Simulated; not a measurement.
```xyz
4
Lattice="2.879 0.000 0.000 0.000 2.879 0.000 0.000 0.000 35.467" Properties=species:S:1:pos:R:3 subject="Is Ti-Re-Re-Ti stack of (100) layers a stable metal?" method="DFT PBEsol, scalar-relativistic, plane waves, PAW; PAW set soft_1" program="unnamed code" settings_of_one_run="cutoff 420 eV, 8×8×1 k-mesh, Methfessel-Paxton occupations, smearing width 0.2 eV, 2×2×1 q-mesh, PAW set soft 1" cost="6 runs, 8.2 min in all on 4 threads of Arm Neoverse V1, shared host (the runs of this entry)" notes="Values taken over the cell’s volume include its vacuum. The program’s warnings: eigensolver not converged, symmetry narrowed by fft grid and vibrations at or below zero. No spin–orbit coupling, which matters for Re. The structure is a hand-built model. The structure was built by hand as an ordered model, and its stability against other phases was not tested." phonon_run_of_the_rows_without_a_label_of_their_own="PBEsol, q 2×2×1, k 8×8×1" softest_mode_on_the_q_mesh="-79.8 cm⁻¹ at q = (0, 0.5, 0)" highest_frequency_solved_or_plainly_interpolated="257 cm⁻¹"
Ti    0.000    0.000    5.819
Re    1.440    1.440    7.576
Re    0.000    0.000    9.257
Ti    1.440    1.440   11.014
```

[Logs are printed without paths, hosts, clocks, repeated set-up lines and the standing remarks that a program may print on its own settings, such as how far it seeks lower states.]

[Hosts, paths, dates, database ids (printed as entryN), source tags and the programs' standing remarks are cut or masked in the printed files.]
